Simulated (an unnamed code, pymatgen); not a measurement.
# Powder patterns of EuSn₂Pb₂ with pymatgen

Wanted: positions, intensities and indices of the lines of EuSn2Pb2. The structure is made up (other elements in a known structure type) and was relaxed with DFT (PBEsol) in that symmetry; it need not be stable.

Library: pymatgen 2026.9.24; kinematic powder X-ray diffraction, neutral independent atoms without anomalous dispersion, Lorentz-polarisation factor of an unpolarised beam without monochromator.

## Run 1: X-rays of λ = 0.4592 Å

Contents of run.py:

```python
from pymatgen.analysis.diffraction.xrd import ATOMIC_SCATTERING_PARAMS, XRDCalculator
from pymatgen.core import Lattice, Structure

# the library's third Sn coefficient (2.118) makes f(Sn) 14 % too large; refitted to Waasmaier-Kirfel values
ATOMIC_SCATTERING_PARAMS["Sn"][2][0] = 2.78
s = Structure.from_spacegroup(
    "I4/mmm", Lattice.tetragonal(4.67094, 14.52241),
    ["Pb", "Eu", "Sn"],
    [[0.5, 0, 0.25],
     [0, 0, 0],
     [0.5, 0.5, 0.09668]], tol=1e-3)
print(s.composition.formula, "|", len(s), "sites | density %.3f g/cm^3" % s.density)
calc = XRDCalculator(wavelength=0.4592, debye_waller_factors={"Pb": 0.36, "Eu": 0.35, "Sn": 0.52})
pat = calc.get_pattern(s, two_theta_range=(0, 20))
print("2theta      d       I   hkl x multiplicity")
for tt, d, i, hkls in zip(pat.x, pat.d_hkls, pat.y, pat.hkls):
    if i >= 0.5:
        print("%7.3f %7.4f %7.2f  " % (tt, d, i) + " ".join("(" + " ".join(map(str, h["hkl"])) + ")x%d" % h["multiplicity"] for h in hkls))
```

```console
$ python run.py
```

```text
Eu2 Sn4 Pb4 | 10 sites | density 8.425 g/cm^3
2theta      d       I   hkl x multiplicity
  3.624  7.2612   12.30  (0 0 2)x2
  5.920  4.4466    1.24  (1 0 1)x8
  7.252  3.6306   13.62  (0 0 4)x2
  7.833  3.3613   14.28  (1 0 3)x8
  8.760  3.0064  100.00  (1 1 2)x8
 10.682  2.4665   21.88  (1 0 5)x8
 10.785  2.4431   27.04  (1 1 4)x8
 10.887  2.4204    7.47  (0 0 6)x2
 11.284  2.3355   40.26  (2 0 0)x4
 11.855  2.2233    3.46  (2 0 2)x8
 13.426  1.9642   11.86  (2 0 4)x8
 13.508  1.9523   10.06  (1 1 6)x8
 13.751  1.9180    6.49  (2 1 3)x16
 13.911  1.8960    4.64  (1 0 7)x8
 14.533  1.8153    5.65  (0 0 8)x2
 15.562  1.6959   14.97  (2 1 5)x16
 15.704  1.6807   10.81  (2 0 6)x8
 15.984  1.6514   15.10  (2 2 0)x4
 16.395  1.6103    1.48  (2 2 2)x8
 16.596  1.5909    2.24  (1 1 8)x8
 17.571  1.5032    5.58  (2 2 4)x8
 17.823  1.4822    1.49  (3 0 3)x8
 17.947  1.4720    4.29  (2 1 7)x16
 18.254  1.4474   26.69  (3 1 2)x16
 18.436  1.4333   11.18  (2 0 8)x8
 19.264  1.3722    3.82  (3 0 5)x8
 19.321  1.3682   10.16  (3 1 4)x16
 19.379  1.3642    5.67  (2 2 6)x8
 19.891  1.3294   15.16  (1 1 10)x8
```

Run time: 1.2 s on 4 threads of Intel(R) Xeon(R) Platinum 8488C (Sapphire Rapids), with other jobs on the host, peak memory 0.17 GiB.

29 lines are printed; the strongest is 112 at 8.76° (d = 3.006 Å).

## Run 2

sample.cif:

```cif
data_sample
_cell_length_a 4.67094
_cell_length_b 4.67094
_cell_length_c 14.52241
_cell_angle_alpha 90.0000
_cell_angle_beta 90.0000
_cell_angle_gamma 90.0000
_space_group_name_H-M_alt 'I4/mmm'
_space_group_IT_number 139
loop_
_space_group_symop_operation_xyz
  'x,y,z'
  '-x,-y,-z'
  '-y,x,z'
  'y,-x,-z'
  '-x,-y,z'
  'x,y,-z'
  'y,-x,z'
  '-y,x,-z'
  'x,-y,-z'
  '-x,y,z'
  '-y,-x,-z'
  'y,x,z'
  '-x,y,-z'
  'x,-y,z'
  'y,x,-z'
  '-y,-x,z'
  'x+1/2,y+1/2,z+1/2'
  '-x+1/2,-y+1/2,-z+1/2'
  '-y+1/2,x+1/2,z+1/2'
  'y+1/2,-x+1/2,-z+1/2'
  '-x+1/2,-y+1/2,z+1/2'
  'x+1/2,y+1/2,-z+1/2'
  'y+1/2,-x+1/2,z+1/2'
  '-y+1/2,x+1/2,-z+1/2'
  'x+1/2,-y+1/2,-z+1/2'
  '-x+1/2,y+1/2,z+1/2'
  '-y+1/2,-x+1/2,-z+1/2'
  'y+1/2,x+1/2,z+1/2'
  '-x+1/2,y+1/2,-z+1/2'
  'x+1/2,-y+1/2,z+1/2'
  'y+1/2,x+1/2,-z+1/2'
  '-y+1/2,-x+1/2,z+1/2'
loop_
_atom_site_label
_atom_site_type_symbol
_atom_site_fract_x
_atom_site_fract_y
_atom_site_fract_z
_atom_site_occupancy
  Pb1 Pb 0.500000 0.000000 0.250000 1
  Eu1 Eu 0.000000 0.000000 0.000000 1
  Sn1 Sn 0.500000 0.500000 0.09668 1
```

Contents of run.py:

```python
from pymatgen.analysis.diffraction.xrd import ATOMIC_SCATTERING_PARAMS, XRDCalculator
from pymatgen.core import Structure

# the library's third Sn coefficient (2.118) makes f(Sn) 14 % too large; refitted to Waasmaier-Kirfel values
ATOMIC_SCATTERING_PARAMS["Sn"][2][0] = 2.78
s = Structure.from_file("sample.cif")
print(s.composition.formula, "|", len(s), "sites | density %.3f g/cm^3" % s.density)
calc = XRDCalculator(wavelength=8.048, debye_waller_factors={"Pb": 0.2, "Eu": 0.25, "Sn": 0.23})
pat = calc.get_pattern(s, two_theta_range=(5, 90))
rows = sorted(zip(pat.y, pat.x, pat.d_hkls, pat.hkls), key=lambda r: -r[0])[:25]
print("the strongest lines\n     I   2theta       d  hkl")
for i, tt, d, hkls in rows:
    print("%6.1f %8.3f %7.4f  " % (i, tt, d) + " ".join("(" + " ".join(map(str, h["hkl"])) + ")x%d" % h["multiplicity"] for h in hkls))
```

```console
$ python run.py
```

```text
Eu2 Sn4 Pb4 | 10 sites | density 8.425 g/cm^3
the strongest lines
     I   2theta       d  hkl
 100.0   67.308  7.2612  (0 0 2)x2
```

It took 1.2 s on 4 threads of Intel(R) Xeon(R) Platinum 8488C (Sapphire Rapids) (shared host), peak memory 0.17 GiB.

What went wrong?

The fault: photon energy in keV typed as the wavelength. 8.048 keV is λ = 12.398/8.048 = 1.5406 Å. At λ = 8.048 Å only planes with d > λ/2 = 4.02 Å can diffract. This output isn't the pattern of the compound under the conditions meant.

## Run 3: X-rays of λ = 0.4592 Å

run.py:

```python
from pymatgen.analysis.diffraction.xrd import ATOMIC_SCATTERING_PARAMS, XRDCalculator
from pymatgen.core import Lattice, Structure

# the library's third Sn coefficient (2.118) makes f(Sn) 14 % too large; refitted to Waasmaier-Kirfel values
ATOMIC_SCATTERING_PARAMS["Sn"][2][0] = 2.78
s = Structure.from_spacegroup(
    "I4/mmm", Lattice.tetragonal(4.67094, 14.59502),
    ["Pb", "Eu", "Sn"],
    [[0.5, 0, 0.25],
     [0, 0, 0],
     [0.5, 0.5, 0.09668]], tol=1e-3)
print(s.composition.formula, "|", len(s), "sites | density %.3f g/cm^3" % s.density)
calc = XRDCalculator(wavelength=0.4592, debye_waller_factors={"Pb": 0.36, "Eu": 0.35, "Sn": 0.52})
pat = calc.get_pattern(s, two_theta_range=(0, 20))
print("2theta      d       I   hkl x multiplicity")
for tt, d, i, hkls in zip(pat.x, pat.d_hkls, pat.y, pat.hkls):
    if i >= 0.5:
        print("%7.3f %7.4f %7.2f  " % (tt, d, i) + " ".join("(" + " ".join(map(str, h["hkl"])) + ")x%d" % h["multiplicity"] for h in hkls))
```

```console
$ python run.py
```

```text
Eu2 Sn4 Pb4 | 10 sites | density 8.383 g/cm^3
2theta      d       I   hkl x multiplicity
  3.606  7.2975   12.40  (0 0 2)x2
  5.917  4.4487    1.23  (1 0 1)x8
  7.216  3.6488   13.75  (0 0 4)x2
  7.815  3.3694   14.33  (1 0 3)x8
  8.752  3.0090  100.00  (1 1 2)x8
 10.644  2.4754   22.05  (1 0 5)x8
 10.761  2.4487   27.14  (1 1 4)x8
 10.832  2.4325    7.55  (0 0 6)x2
 11.284  2.3355   40.18  (2 0 0)x4
 11.849  2.2243    3.46  (2 0 2)x8
 13.406  1.9670   11.88  (2 0 4)x8
 13.464  1.9586   10.13  (1 1 6)x8
 13.740  1.9195    6.49  (2 1 3)x16
 13.853  1.9039    4.69  (1 0 7)x8
 14.460  1.8244    5.72  (0 0 8)x2
 15.536  1.6987   15.02  (2 1 5)x16
 15.666  1.6847   10.87  (2 0 6)x8
 15.984  1.6514   15.07  (2 2 0)x4
 16.390  1.6107    1.48  (2 2 2)x8
 16.533  1.5970    2.26  (1 1 8)x8
 17.556  1.5045    5.59  (2 2 4)x8
 17.814  1.4829    1.49  (3 0 3)x8
 17.902  1.4757    4.32  (2 1 7)x16
 18.251  1.4477   26.65  (3 1 2)x16
 18.379  1.4377   11.26  (2 0 8)x8
 19.242  1.3738    3.82  (3 0 5)x8
 19.308  1.3691   10.16  (3 1 4)x16
 19.348  1.3663    5.69  (2 2 6)x8
 19.807  1.3350   15.34  (1 1 10)x8
```

It took 1.2 s on 4 threads of Intel(R) Xeon(R) Platinum 8488C (Sapphire Rapids) (shared host), peak memory 0.17 GiB.

29 lines are printed; the strongest is 112 at 8.75° (d = 3.009 Å), with strain component zz, fractional coordinates held, strain = 0.005.

## Run 4: X-rays of λ = 0.4592 Å

Changes to run.py:

```diff
@@ -7 +7 @@
-    "I4/mmm", Lattice.tetragonal(4.67094, 14.59502),
+    "I4/mmm", Lattice.tetragonal(4.67094, 14.66764),
```

```console
$ python run.py
```

```text
Eu2 Sn4 Pb4 | 10 sites | density 8.342 g/cm^3
2theta      d       I   hkl x multiplicity
  3.588  7.3338   12.50  (0 0 2)x2
  5.914  4.4507    1.23  (1 0 1)x8
  7.180  3.6669   13.88  (0 0 4)x2
  7.796  3.3774   14.38  (1 0 3)x8
  8.745  3.0115  100.00  (1 1 2)x8
 10.606  2.4842   22.21  (1 0 5)x8
 10.737  2.4541   27.24  (1 1 4)x8
 10.778  2.4446    7.64  (0 0 6)x2
 11.284  2.3355   40.09  (2 0 0)x4
 11.844  2.2254    3.46  (2 0 2)x8
 13.387  1.9699   11.90  (2 0 4)x8
 13.421  1.9649   10.20  (1 1 6)x8
 13.729  1.9209    6.49  (2 1 3)x16
 13.795  1.9118    4.73  (1 0 7)x8
 14.388  1.8335    5.79  (0 0 8)x2
 15.509  1.7016   15.06  (2 1 5)x16
 15.629  1.6887   10.92  (2 0 6)x8
 15.984  1.6514   15.04  (2 2 0)x4
 16.387  1.6111    1.48  (2 2 2)x8
 16.469  1.6030    2.28  (1 1 8)x8
 17.541  1.5058    5.59  (2 2 4)x8
 17.806  1.4836    1.49  (3 0 3)x8
 17.857  1.4794    4.35  (2 1 7)x16
 18.247  1.4480   26.61  (3 1 2)x16
 18.322  1.4421   11.34  (2 0 8)x8
 19.221  1.3753    3.83  (3 0 5)x8
 19.294  1.3701   10.16  (3 1 4)x16
 19.318  1.3684    5.70  (2 2 6)x8
 19.724  1.3405   15.51  (1 1 10)x8
```

It took 1.2 s on 4 threads of Intel(R) Xeon(R) Platinum 8488C (Sapphire Rapids) (shared host), peak memory 0.17 GiB.

29 lines are printed; the strongest is 112 at 8.74° (d = 3.011 Å), with strain component zz, fractional coordinates held, strain = 0.01.

## Run 5: X-rays of λ = 0.4592 Å

Changes to run.py:

```diff
@@ -7 +7 @@
-    "I4/mmm", Lattice.tetragonal(4.67094, 14.66764),
+    "I4/mmm", Lattice.tetragonal(4.67094, 14.81286),
```

```console
$ python run.py
```

```text
Eu2 Sn4 Pb4 | 10 sites | density 8.260 g/cm^3
2theta      d       I   hkl x multiplicity
  3.553  7.4064   12.70  (0 0 2)x2
  5.909  4.4547    1.23  (1 0 1)x8
  7.109  3.7032   14.14  (0 0 4)x2
  7.760  3.3932   14.49  (1 0 3)x8
  8.731  3.0165  100.00  (1 1 2)x8
 10.531  2.5018   22.54  (1 0 5)x8
 10.672  2.4688    7.80  (0 0 6)x2
 10.689  2.4649   27.44  (1 1 4)x8
 11.284  2.3355   39.93  (2 0 0)x4
 11.833  2.2274    3.45  (2 0 2)x8
 13.335  1.9774   10.33  (1 1 6)x8
 13.349  1.9754   11.95  (2 0 4)x8
 13.682  1.9275    4.83  (1 0 7)x8
 13.709  1.9238    6.49  (2 1 3)x16
 14.246  1.8516    5.93  (0 0 8)x2
 15.458  1.7072   15.15  (2 1 5)x16
 15.555  1.6966   11.03  (2 0 6)x8
 15.984  1.6514   14.98  (2 2 0)x4
 16.345  1.6151    2.32  (1 1 8)x8
 16.379  1.6118    1.47  (2 2 2)x8
 17.512  1.5083    5.59  (2 2 4)x8
 17.769  1.4866    4.40  (2 1 7)x16
 17.790  1.4849    1.49  (3 0 3)x8
 18.210  1.4509   11.51  (2 0 8)x8
 18.240  1.4486   26.53  (3 1 2)x16
 19.179  1.3782    3.84  (3 0 5)x8
 19.258  1.3726    5.74  (2 2 6)x8
 19.268  1.3720   10.16  (3 1 4)x16
 19.561  1.3516   15.87  (1 1 10)x8
```

It took 1.2 s on 4 threads of Intel(R) Xeon(R) Platinum 8488C (Sapphire Rapids), with other jobs on the host, peak memory 0.17 GiB.

29 lines are printed; the strongest is 112 at 8.73° (d = 3.017 Å), with strain component zz, fractional coordinates held, strain = 0.02.

**Reading.** The cell of run 1 is tetragonal, I4/mmm. All indices obey h+k+l=2n, so the lattice is body-centred (I). The space group sets no further condition on zones or rows. Absences alone leave I4, I-4, I4/m, I422, I4mm, I-4m2, I-42m and I4/mmm; intensities must choose among them.

[Logs are printed without paths, hosts, clocks, repeated set-up lines and the standing remarks that a program may print on its own settings, such as how far it seeks lower states.]

[A formula made up here can match a known compound.]
